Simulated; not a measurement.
# Random alloy of the zinc-blende GaP-InP line, x = 0.375 (64 atoms): support functions against a reference, part 2 of 3

Wanted: errors and times of a linear-scaling basis for random alloy of the zinc-blende GaP-InP line, x = 0.375 (64 atoms). A setting counts as converged where the r.m.s. difference of forces stays under 1 % of the r.m.s. force.

Kohn-Sham DFT, PBE, PAW (set soft_2), plane waves.

The cell: 20 Ga, 32 P and 12 In. The host structure and its lattice constant were typed by rule, without a check against the phase diagram. Sampling is at Γ alone, for a cell whose shortest periodic width is 11 Å.

So far. Step 4 (Support functions medium): Forces differ from the reference by 0.20 meV/Å r.m.s., 0.030 % of their size, well within a tolerance of 1 %; the energy by -0.073 meV/atom. It took 4.5 times the reference's time (shared host, so rough). The two runs also began from different starting densities, which bears on cycles and time. Step 5 (Support functions low): Forces differ from the reference by 0.20 meV/Å r.m.s., 0.030 % of their size, well within a tolerance of 1 %; the energy by -0.073 meV/atom.

## 6. Support functions high

The cell is solved in localised support functions. Besides, the program derives a nominal cutoff of 420 eV for this run, against the reference's 750.

This step: Kohn-Sham DFT, PBE, PAW (set soft_2), localised support functions (high).

input.yaml reads:

```yaml
crystal:
  lattice:
    - [11.3575, 0.0, 0.0]
    - [0.0, 11.3575, 0.0]
    - [0.0, 0.0, 11.3575]
  atoms:
    [... the 64 atom lines of step 2 ...]
kpoints:
  mp_grid: { grid: [1, 1, 1] }
hamiltonian:
  xc: pbe
scf:
  occupations: { method: gaussian, width: 0.025 }
  eigensolver: { kind: { support_functions: { accuracy: high } } }
  max_iter: 150
output:
  forces: true
  eigenvalues: true
```

The run is started by

```console
dft run input.yaml --threads 4 --pin off --max-ram 8192MiB --backend cpu --events-out ev --progress --plain --runs-dir out
```

The log of the run:

```text
[...]
Crystal: 64 atoms, lattice volume = 1465.036 Å³
Basis set: ecut = 420 eV, 28545 PW (Γ), exchange–correlation on 160×160×160 points (8 copies of the dense FFT grid, shifted against one another)
Bands: 346, of which v1, the nominal top of the filled ones, is band 288 counted from 1 (287 counted from 0)
Symmetry: 1 space group operations
k-points: 1
[...]
SCF iter   1: F=—  HF=-166999.760355 eV  |F-HF|=—  |Δ(HF+E_count)|=         —  Δρ=3.57e-2  dr2=1.55e1  ethr=1.00e-1
[...]
SCF iter  17: F=—  HF=-167030.051008 eV  |F-HF|=—  |Δ(HF+E_count)|=   1.05e-4  Δρ=6.73e-7  dr2=6.62e-9  ethr=1.47e-11  κ⁻¹=4.6e-6(r=7)
SCF iter  18: F=-167030.051037 eV  HF=-167030.051037 eV  |F-HF|=5.82e-11  |Δ(HF+E_count)|=   2.87e-5  Δρ=2.60e-7  dr2=1.82e-9  ethr=1.15e-12
SCF 1 converged in 18 iterations: F = -167030.051806 eV  dr2 = 1.82e-9
[...]
SCF converged after 18 iterations
[...]
Free energy (F): -167030.051806 eV
[...]
Internal energy: -167030.051806 eV  (E = F + TS)
E sigma→0 (E₀):  -167030.051806 eV
Fermi energy:    7.165058 eV
[...]
Σ components = -167030.051806   (vs F -167030.051806, Δ=0.00e0)
--- Forces (eV/Å), atoms counted from 1 ---
  atom   1  Ga    -0.39268583     0.16072014    -0.07455016
  atom   2  P      0.52472671    -0.36885167    -1.27542871
  atom   3  In    -0.50281189     0.26683767    -0.32399530
  atom   4  P      0.00436633    -0.11674135     2.17494880
[...]
atom  64  P      0.82653082    -0.88850117    -0.80614542
  max |Σ_I F_I| component: 5.28e-5 eV/Å
--- Band table (eV) ---
[...]
```

The job ended after 6.2 min (4 threads of Arm Neoverse V1, shared host; peak memory 5.2 GiB).

Keys that differ from the reference: basis.ecutwfc removed, support_functions.accuracy = "high" and scf.max_iter = 150.

Forces differ from the reference by 0.015 meV/Å r.m.s., 0.0023 % of their size, well within a tolerance of 1 %; the energy by -0.076 meV/atom. It took 9.8 times the reference's time (shared host, so rough). The two runs also began from different starting densities, which bears on cycles and time.

## 7. Support functions medium, radius 4.12 Å

The radius confines each support function; a larger one gives more freedom and more work per atom. Besides, the program derives a nominal cutoff of 420 eV for this run, against the reference's 750.

This step: Kohn-Sham DFT, PBE, PAW (set soft_2), localised support functions (medium).

input.yaml, the sections that differ from step 6:

```yaml
scf:
  occupations: { method: gaussian, width: 0.025 }
  eigensolver: { kind: { support_functions: { accuracy: medium, radius: 4.12 } } }
  max_iter: 150
# crystal, kpoints, hamiltonian, output: as in step 6
```

The log of the run:

```text
[...]
Crystal: 64 atoms, lattice volume = 1465.036 Å³
Basis set: ecut = 420 eV, 28545 PW (Γ), exchange–correlation on 160×160×160 points (8 copies of the dense FFT grid, shifted against one another)
Bands: 346, of which v1, the nominal top of the filled ones, is band 288 counted from 1 (287 counted from 0)
Symmetry: 1 space group operations
k-points: 1
[...]
SCF iter   1: F=—  HF=-166995.615986 eV  |F-HF|=—  |Δ(HF+E_count)|=         —  Δρ=3.59e-2  dr2=1.52e1  ethr=1.00e-1
[...]
SCF iter  17: F=-167030.025007 eV  HF=-167030.025007 eV  |F-HF|=1.15e-7  |Δ(HF+E_count)|=   1.99e-6  Δρ=3.94e-6  dr2=2.87e-7  ethr=3.03e-10
SCF 1 converged in 17 iterations: F = -167030.051610 eV  dr2 = 2.87e-7
[...]
SCF converged after 17 iterations
[...]
Free energy (F): -167030.051610 eV
[...]
Internal energy: -167030.051610 eV  (E = F + TS)
E sigma→0 (E₀):  -167030.051610 eV
Fermi energy:    7.165002 eV
[...]
Σ components = -167030.051610   (vs F -167030.051610, Δ=0.00e0)
--- Forces (eV/Å), atoms counted from 1 ---
  atom   1  Ga    -0.39271422     0.16067210    -0.07467081
  atom   2  P      0.52494227    -0.36913963    -1.27580093
  atom   3  In    -0.50292594     0.26677801    -0.32418698
  atom   4  P      0.00432948    -0.11670733     2.17544096
[...]
atom  64  P      0.82686585    -0.88877706    -0.80642284
  max |Σ_I F_I| component: 7.36e-4 eV/Å
--- Band table (eV) ---
[...]
```

The job ended after 2.4 min (4 threads; peak memory 3.1 GiB; 9.3 min of CPU time).

Keys that differ from the reference: basis.ecutwfc removed, support_functions.accuracy = "medium", support_functions.radius = 4.12 and scf.max_iter = 150.

Forces differ from the reference by 0.28 meV/Å r.m.s., 0.043 % of their size, well within a tolerance of 1 %; the energy by -0.073 meV/atom. It took 3.8 times the reference's time (shared host, so rough). The two runs also began from different starting densities, which bears on cycles and time.

## 8. Support functions medium, radius 4.46 Å

The radius confines each support function; a larger one gives more freedom and more work per atom. Besides, the program derives a nominal cutoff of 420 eV for this run, against the reference's 750.

input.yaml, the sections that differ from step 7:

```yaml
scf:
  occupations: { method: gaussian, width: 0.025 }
  eigensolver: { kind: { support_functions: { accuracy: medium, radius: 4.46 } } }
  max_iter: 150
# crystal, kpoints, hamiltonian, output: as in step 7
```

The log of the run:

```text
[...]
Crystal: 64 atoms, lattice volume = 1465.036 Å³
Basis set: ecut = 420 eV, 28545 PW (Γ), exchange–correlation on 160×160×160 points (8 copies of the dense FFT grid, shifted against one another)
Bands: 346, of which v1, the nominal top of the filled ones, is band 288 counted from 1 (287 counted from 0)
Symmetry: 1 space group operations
k-points: 1
[...]
SCF iter   1: F=—  HF=-166998.855819 eV  |F-HF|=—  |Δ(HF+E_count)|=         —  Δρ=3.58e-2  dr2=1.53e1  ethr=1.00e-1
[...]
SCF iter  18: F=—  HF=-167030.042684 eV  |F-HF|=—  |Δ(HF+E_count)|=   3.38e-4  Δρ=1.60e-5  dr2=2.62e-6  ethr=8.11e-9  κ⁻¹=1.4e-5(r=7)
SCF iter  19: F=-167030.043020 eV  HF=-167030.043021 eV  |F-HF|=7.64e-7  |Δ(HF+E_count)|=   3.37e-4  Δρ=7.67e-6  dr2=8.35e-7  ethr=4.54e-10
SCF 1 converged in 19 iterations: F = -167030.051595 eV  dr2 = 8.35e-7
[...]
SCF converged after 19 iterations
[...]
Free energy (F): -167030.051595 eV
[...]
Internal energy: -167030.051595 eV  (E = F + TS)
E sigma→0 (E₀):  -167030.051595 eV
Fermi energy:    7.164831 eV
[...]
Σ components = -167030.051595   (vs F -167030.051595, Δ=0.00e0)
--- Forces (eV/Å), atoms counted from 1 ---
  atom   1  Ga    -0.39278215     0.16067806    -0.07461777
  atom   2  P      0.52455162    -0.36882867    -1.27552506
  atom   3  In    -0.50307117     0.26665403    -0.32410247
  atom   4  P      0.00434276    -0.11655281     2.17517123
[...]
atom  64  P      0.82666896    -0.88857139    -0.80626829
  max |Σ_I F_I| component: 7.12e-4 eV/Å
--- Band table (eV) ---
[...]
```

Elapsed: 3.5 min, on 4 threads; peak memory 3.6 GiB.

Keys that differ from the reference: basis.ecutwfc removed, support_functions.accuracy = "medium", support_functions.radius = 4.46 and scf.max_iter = 150.

Forces differ from the reference by 0.12 meV/Å r.m.s., 0.018 % of their size, well within a tolerance of 1 %; the energy by -0.073 meV/atom. It took 5.6 times the reference's time (shared host, so rough). The two runs also began from different starting densities, which bears on cycles and time.

## 9. Support functions medium, radius 4.75 Å

The radius confines each support function; a larger one gives more freedom and more work per atom. Besides, the program derives a nominal cutoff of 420 eV for this run, against the reference's 750.

input.yaml, the sections that differ from step 8:

```yaml
scf:
  occupations: { method: gaussian, width: 0.025 }
  eigensolver: { kind: { support_functions: { accuracy: medium, radius: 4.75 } } }
  max_iter: 150
# crystal, kpoints, hamiltonian, output: as in step 8
```

The log of the run:

```text
[...]
Crystal: 64 atoms, lattice volume = 1465.036 Å³
Basis set: ecut = 420 eV, 28545 PW (Γ), exchange–correlation on 160×160×160 points (8 copies of the dense FFT grid, shifted against one another)
Bands: 346, of which v1, the nominal top of the filled ones, is band 288 counted from 1 (287 counted from 0)
Symmetry: 1 space group operations
k-points: 1
[...]
SCF iter   1: F=—  HF=-166999.622543 eV  |F-HF|=—  |Δ(HF+E_count)|=         —  Δρ=3.57e-2  dr2=1.54e1  ethr=1.00e-1
[...]
SCF iter  17: F=—  HF=-167030.048380 eV  |F-HF|=—  |Δ(HF+E_count)|=   1.55e-4  Δρ=1.06e-5  dr2=1.00e-6  ethr=3.16e-11  κ⁻¹=7.3e-7(r=7)
SCF iter  18: F=-167030.048512 eV  HF=-167030.048514 eV  |F-HF|=1.05e-6  |Δ(HF+E_count)|=   1.33e-4  Δρ=9.67e-6  dr2=6.67e-7  ethr=3.16e-11
SCF 1 converged in 18 iterations: F = -167030.051587 eV  dr2 = 6.67e-7
[...]
SCF converged after 18 iterations
[...]
Free energy (F): -167030.051587 eV
[...]
Internal energy: -167030.051587 eV  (E = F + TS)
E sigma→0 (E₀):  -167030.051587 eV
Fermi energy:    7.165100 eV
[...]
Σ components = -167030.051587   (vs F -167030.051587, Δ=0.00e0)
--- Forces (eV/Å), atoms counted from 1 ---
  atom   1  Ga    -0.39267388     0.16064262    -0.07464942
  atom   2  P      0.52472127    -0.36890717    -1.27549770
  atom   3  In    -0.50297335     0.26670021    -0.32394496
  atom   4  P      0.00439437    -0.11665379     2.17511224
[...]
atom  64  P      0.82661766    -0.88847374    -0.80628687
  max |Σ_I F_I| component: 2.12e-4 eV/Å
--- Band table (eV) ---
[...]
```

Run time: 3.9 min. Hardware: 4 threads; peak memory 4 GiB.

Keys that differ from the reference: basis.ecutwfc removed, support_functions.accuracy = "medium", support_functions.radius = 4.75 and scf.max_iter = 150.

Forces differ from the reference by 0.075 meV/Å r.m.s., 0.011 % of their size, well within a tolerance of 1 %; the energy by -0.073 meV/atom. It took 6.1 times the reference's time (shared host, so rough). The two runs also began from different starting densities, which bears on cycles and time.

## 10. Support functions medium, radius 5.09 Å

The radius confines each support function; a larger one gives more freedom and more work per atom. Besides, the program derives a nominal cutoff of 420 eV for this run, against the reference's 750.

input.yaml, the sections that differ from step 9:

```yaml
scf:
  occupations: { method: gaussian, width: 0.025 }
  eigensolver: { kind: { support_functions: { accuracy: medium, radius: 5.09 } } }
  max_iter: 150
# crystal, kpoints, hamiltonian, output: as in step 9
```

The log of the run:

```text
[...]
Crystal: 64 atoms, lattice volume = 1465.036 Å³
Basis set: ecut = 420 eV, 28545 PW (Γ), exchange–correlation on 160×160×160 points (8 copies of the dense FFT grid, shifted against one another)
Bands: 346, of which v1, the nominal top of the filled ones, is band 288 counted from 1 (287 counted from 0)
Symmetry: 1 space group operations
k-points: 1
[...]
SCF iter   1: F=—  HF=-166999.737426 eV  |F-HF|=—  |Δ(HF+E_count)|=         —  Δρ=3.57e-2  dr2=1.55e1  ethr=1.00e-1
[...]
SCF iter  14: F=—  HF=-167030.050658 eV  |F-HF|=—  |Δ(HF+E_count)|=   6.87e-5  Δρ=8.25e-6  dr2=6.27e-7  ethr=1.56e-10  κ⁻¹=7.6e-6(r=7)
SCF iter  15: F=-167030.050656 eV  HF=-167030.050657 eV  |F-HF|=9.88e-7  |Δ(HF+E_count)|=   8.00e-7  Δρ=4.61e-6  dr2=1.79e-7  ethr=1.09e-10
SCF 1 converged in 15 iterations: F = -167030.051583 eV  dr2 = 1.79e-7
[...]
SCF converged after 15 iterations
[...]
Free energy (F): -167030.051583 eV
[...]
Internal energy: -167030.051583 eV  (E = F + TS)
E sigma→0 (E₀):  -167030.051583 eV
Fermi energy:    7.165105 eV
[...]
Σ components = -167030.051583   (vs F -167030.051583, Δ=0.00e0)
--- Forces (eV/Å), atoms counted from 1 ---
  atom   1  Ga    -0.39268780     0.16076580    -0.07451665
  atom   2  P      0.52470890    -0.36890093    -1.27549646
  atom   3  In    -0.50291773     0.26675733    -0.32396891
  atom   4  P      0.00431470    -0.11669586     2.17500793
[...]
atom  64  P      0.82658276    -0.88848151    -0.80622365
  max |Σ_I F_I| component: 3.22e-4 eV/Å
--- Band table (eV) ---
[...]
```

It took 3.7 min on 4 threads; peak memory 4.5 GiB.

Keys that differ from the reference: basis.ecutwfc removed, support_functions.accuracy = "medium", support_functions.radius = 5.09 and scf.max_iter = 150.

Forces differ from the reference by 0.049 meV/Å r.m.s., 0.0075 % of their size, well within a tolerance of 1 %; the energy by -0.073 meV/atom. It took 5.9 times the reference's time (shared host, so rough). The two runs also began from different starting densities, which bears on cycles and time.

## 11. Support functions medium, radius 5.73 Å

The radius confines each support function; a larger one gives more freedom and more work per atom. Besides, the program derives a nominal cutoff of 420 eV for this run, against the reference's 750.

input.yaml, the sections that differ from step 10:

```yaml
scf:
  occupations: { method: gaussian, width: 0.025 }
  eigensolver: { kind: { support_functions: { accuracy: medium, radius: 5.73 } } }
  max_iter: 150
# crystal, kpoints, hamiltonian, output: as in step 10
```

The log of the run:

```text
[...]
Crystal: 64 atoms, lattice volume = 1465.036 Å³
Basis set: ecut = 420 eV, 28545 PW (Γ), exchange–correlation on 160×160×160 points (8 copies of the dense FFT grid, shifted against one another)
Bands: 346, of which v1, the nominal top of the filled ones, is band 288 counted from 1 (287 counted from 0)
Symmetry: 1 space group operations
k-points: 1
[...]
SCF iter   1: F=—  HF=-166999.766097 eV  |F-HF|=—  |Δ(HF+E_count)|=         —  Δρ=3.58e-2  dr2=1.57e1  ethr=1.00e-1
[...]
SCF iter  13: F=—  HF=-167030.051555 eV  |F-HF|=—  |Δ(HF+E_count)|=   4.99e-6  Δρ=7.45e-6  dr2=4.74e-7  ethr=1.12e-10  κ⁻¹=7.1e-6(r=7)
SCF iter  14: F=-167030.051554 eV  HF=-167030.051554 eV  |F-HF|=5.28e-7  |Δ(HF+E_count)|=   9.41e-7  Δρ=3.62e-6  dr2=1.00e-7  ethr=8.24e-11
SCF 1 converged in 14 iterations: F = -167030.051582 eV  dr2 = 1.00e-7
[...]
SCF converged after 14 iterations
[...]
Free energy (F): -167030.051582 eV
[...]
Internal energy: -167030.051582 eV  (E = F + TS)
E sigma→0 (E₀):  -167030.051582 eV
Fermi energy:    7.165105 eV
[...]
Σ components = -167030.051582   (vs F -167030.051582, Δ=0.00e0)
--- Forces (eV/Å), atoms counted from 1 ---
  atom   1  Ga    -0.39273223     0.16074537    -0.07454242
  atom   2  P      0.52471848    -0.36890226    -1.27545703
  atom   3  In    -0.50293868     0.26677241    -0.32398011
  atom   4  P      0.00431355    -0.11671403     2.17500554
[...]
atom  64  P      0.82657465    -0.88847693    -0.80620834
  max |Σ_I F_I| component: 2.91e-4 eV/Å
--- Band table (eV) ---
[...]
```

It took 6 min on 4 threads; peak memory 5.7 GiB; 24 min of CPU time.

Keys that differ from the reference: basis.ecutwfc removed, support_functions.accuracy = "medium", support_functions.radius = 5.73 and scf.max_iter = 150.

Forces differ from the reference by 0.043 meV/Å r.m.s., 0.0065 % of their size, well within a tolerance of 1 %; the energy by -0.073 meV/atom. It took 9.6 times the reference's time (shared host, so rough). The two runs also began from different starting densities, which bears on cycles and time.

## 12. Support functions medium, radius 6.36 Å

The radius confines each support function; a larger one gives more freedom and more work per atom. Besides, the program derives a nominal cutoff of 420 eV for this run, against the reference's 750.

input.yaml, the sections that differ from step 11:

```yaml
scf:
  occupations: { method: gaussian, width: 0.025 }
  eigensolver: { kind: { support_functions: { accuracy: medium, radius: 6.36 } } }
  max_iter: 150
# crystal, kpoints, hamiltonian, output: as in step 11
```

The log of the run:

```text
[...]
Crystal: 64 atoms, lattice volume = 1465.036 Å³
Basis set: ecut = 420 eV, 28545 PW (Γ), exchange–correlation on 160×160×160 points (8 copies of the dense FFT grid, shifted against one another)
Bands: 346, of which v1, the nominal top of the filled ones, is band 288 counted from 1 (287 counted from 0)
Symmetry: 1 space group operations
k-points: 1
[...]
SCF iter   1: F=—  HF=-166999.753177 eV  |F-HF|=—  |Δ(HF+E_count)|=         —  Δρ=3.59e-2  dr2=1.58e1  ethr=1.00e-1
[...]
SCF iter  11: F=—  HF=-167030.051581 eV  |F-HF|=—  |Δ(HF+E_count)|=   5.55e-6  Δρ=1.00e-5  dr2=1.12e-6  ethr=5.73e-10  κ⁻¹=1.3e-6(r=7)
SCF iter  12: F=-167030.051581 eV  HF=-167030.051581 eV  |F-HF|=1.13e-7  |Δ(HF+E_count)|=   1.88e-7  Δρ=4.24e-6  dr2=2.96e-7  ethr=1.94e-10
SCF 1 converged in 12 iterations: F = -167030.051582 eV  dr2 = 2.96e-7
[...]
SCF converged after 12 iterations
[...]
Free energy (F): -167030.051582 eV
[...]
Internal energy: -167030.051582 eV  (E = F + TS)
E sigma→0 (E₀):  -167030.051582 eV
Fermi energy:    7.165073 eV
[...]
Σ components = -167030.051582   (vs F -167030.051582, Δ=0.00e0)
--- Forces (eV/Å), atoms counted from 1 ---
  atom   1  Ga    -0.39272205     0.16074515    -0.07453749
  atom   2  P      0.52470849    -0.36890124    -1.27545183
  atom   3  In    -0.50293583     0.26677245    -0.32397792
  atom   4  P      0.00430314    -0.11671347     2.17498490
[...]
atom  64  P      0.82656581    -0.88845592    -0.80620505
  max |Σ_I F_I| component: 2.83e-4 eV/Å
--- Band table (eV) ---
[...]
```

Run time: 8.9 min. Hardware: 4 threads; peak memory 6.5 GiB; 35 min of CPU time.

Keys that differ from the reference: basis.ecutwfc removed, support_functions.accuracy = "medium", support_functions.radius = 6.36 and scf.max_iter = 150.

Forces differ from the reference by 0.043 meV/Å r.m.s., 0.0065 % of their size, well within a tolerance of 1 %; the energy by -0.073 meV/atom. It took 14 times the reference's time (shared host, so rough). The two runs also began from different starting densities, which bears on cycles and time.

## 13. Support functions medium, radius 3.61 Å

The radius confines each support function; a larger one gives more freedom and more work per atom.

input.yaml, the sections that differ from step 12:

```yaml
scf:
  occupations: { method: gaussian, width: 0.025 }
  eigensolver: { kind: { support_functions: { accuracy: medium, radius: 3.61 } } }
  max_iter: 150
# crystal, kpoints, hamiltonian, output: as in step 12
```

The log of the run:

```text
Warning: scf.eigensolver.kind.support_functions: disabling space-group detection — the functions' gradient is summed over unrotated k-points, so no spatial operation reduces the k-mesh or symmetrises the density; time reversal is kept, so that k and −k are solved as one point where they differ and the mesh holds both, and exact exchange and, on two spinor components, a DFT+U term hold to it where the run has them: [...]
settings of this run that can trade accuracy for cost: scf.eigensolver.kind.support_functions [...]
Engine: dft, aarch64-unknown-linux-gnu
Pseudopotentials: kind: paw
Pseudopotential: Ga, paw, valence charge 13, recommended cutoff 420 eV (normal), Ga.paw
Pseudopotential: P, paw, valence charge 5, recommended cutoff 420 eV (normal), P.paw
Pseudopotential: In, paw, valence charge 13, recommended cutoff 420 eV (normal), In.paw
[... 5 lines on functional and potentials left out ...]
Error: SCF: the radius of support functions is under 4.04 Å, the least for these sites at the functions' level (scf.eigensolver.kind.support_functions.accuracy). Use scf.eigensolver.kind: auto, or type scf.eigensolver.kind.support_functions.radius at least as long, [...]
```

It took 2.2 s on 4 threads; peak memory 0.36 GiB.

The program refuses radii under 4.04 Å for these atoms at this level.

(Continued in part 3 of 3.)

[Logs are printed without paths, hosts, clocks, repeated set-up lines and the standing remarks that a program may print on its own settings, such as how far it seeks lower states.]

[Hosts, paths, dates, database ids (printed as entryN), source tags and the programs' standing remarks are cut or masked in the printed files.]
